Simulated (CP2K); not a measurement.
Trifluoroethylene has these distinct C atoms: C2 (bonded to C, F and H) and C3 (bonded to C and 2 F).

```xyz
6

F     1.4956    1.0044    0.1391
C     0.6968   -0.0972    0.0563
C    -0.6304    0.0166   -0.0533
F    -1.3101    1.1600   -0.0935
F    -1.4624   -1.0303   -0.1385
H     1.2104   -1.0534    0.0898
```

Their partial C K spectra (CP2K XAS_TDP, all-electron GAPW, PBEh(45%), aug-cc-pVDZ, TDA, GW2X-corrected core level, no relativity) are given in random order, each times the number of alike atoms.

Gaussian full width 0.5 eV, oscillator strength per eV, alike atoms added, rows of zeros left out:

| E (eV) | curve 1 | curve 2 |
| --- | --- | --- |
| 289.75 | 0.001 | 0.000 |
| 290.00 | 0.016 | 0.000 |
| 290.25 | 0.075 | 0.000 |
| 290.50 | 0.090 | 0.000 |
| 290.75 | 0.027 | 0.000 |
| 291.00 | 0.004 | 0.000 |
| 291.25 | 0.020 | 0.000 |
| 291.50 | 0.066 | 0.000 |
| 291.75 | 0.056 | 0.004 |
| 292.00 | 0.012 | 0.045 |
| 292.25 | 0.001 | 0.121 |
| 292.50 | 0.000 | 0.082 |
| 292.75 | 0.000 | 0.014 |
| 293.00 | 0.001 | 0.001 |
| 293.25 | 0.008 | 0.000 |
| 293.50 | 0.012 | 0.001 |
| 293.75 | 0.006 | 0.014 |
| 294.00 | 0.013 | 0.069 |
| 294.25 | 0.021 | 0.089 |
| 294.50 | 0.010 | 0.029 |
| 294.75 | 0.008 | 0.005 |
| 295.00 | 0.013 | 0.018 |
| 295.25 | 0.011 | 0.034 |
| 295.50 | 0.007 | 0.017 |
| 295.75 | 0.007 | 0.002 |
| 296.00 | 0.007 | 0.000 |
| 296.25 | 0.007 | 0.000 |
| 296.50 | 0.009 | 0.002 |
| 296.75 | 0.014 | 0.007 |
| 297.00 | 0.028 | 0.009 |
| 297.25 | 0.016 | 0.005 |
| 297.50 | 0.003 | 0.016 |
| 297.75 | 0.000 | 0.031 |
| 298.00 | 0.000 | 0.016 |
| 298.25 | 0.000 | 0.004 |
| 298.50 | 0.002 | 0.004 |
| 298.75 | 0.010 | 0.005 |
| 299.00 | 0.021 | 0.004 |
| 299.25 | 0.014 | 0.006 |
| 299.50 | 0.004 | 0.009 |
| 299.75 | 0.009 | 0.004 |
| 300.00 | 0.014 | 0.002 |
| 300.25 | 0.010 | 0.005 |
| 300.50 | 0.013 | 0.013 |
| 300.75 | 0.019 | 0.022 |
| 301.00 | 0.015 | 0.014 |
| 301.25 | 0.017 | 0.005 |
| 301.50 | 0.019 | 0.018 |
| 301.75 | 0.013 | 0.036 |
| 302.00 | 0.022 | 0.024 |
| 302.25 | 0.020 | 0.012 |
| 302.50 | 0.012 | 0.010 |
| 302.75 | 0.011 | 0.005 |
| 303.00 | 0.008 | 0.011 |
| 303.25 | 0.006 | 0.019 |
| 303.50 | 0.020 | 0.018 |
| 303.75 | 0.031 | 0.012 |
| 304.00 | 0.014 | 0.005 |
| 304.25 | 0.013 | 0.016 |

**Question.** Which curve belongs to which atom?

Curve 1: C2 (bonded to C, F and H), leading line at 290.41 eV (f = 0.053 an atom), ionisation energy 295.54 eV, term value 5.13 eV. Curve 2: C3 (bonded to C and 2 F), leading line at 292.31 eV (f = 0.067 an atom), ionisation energy 297.96 eV, term value 5.65 eV. The leading line of an atom is its first one with 35 % of the strongest within 2.5 eV of its lowest line over the strength cut. A line lies at the core ionisation energy, which rises as an atom loses charge to its neighbours or to a π system, less the term value, which is large for a low π* or σ* orbital with weight on that atom.

Measured cost: 14 s on 2 threads of Arm Neoverse V2, shared host (CP2K, core-level spectrum, PBEh(45%), all-electron, C2HF3, 6 atoms, basis aug-cc-pVDZ).

[Banner, clock and machine lines of the logs are left out without a mark of their own.]

[Logs are printed without paths, hosts, clocks, repeated set-up lines and the standing remarks that a program may print on its own settings, such as how far it seeks lower states.]

[Hosts, paths, dates, database ids (printed as entryN), source tags and the programs' standing remarks are cut or masked in the printed files.]
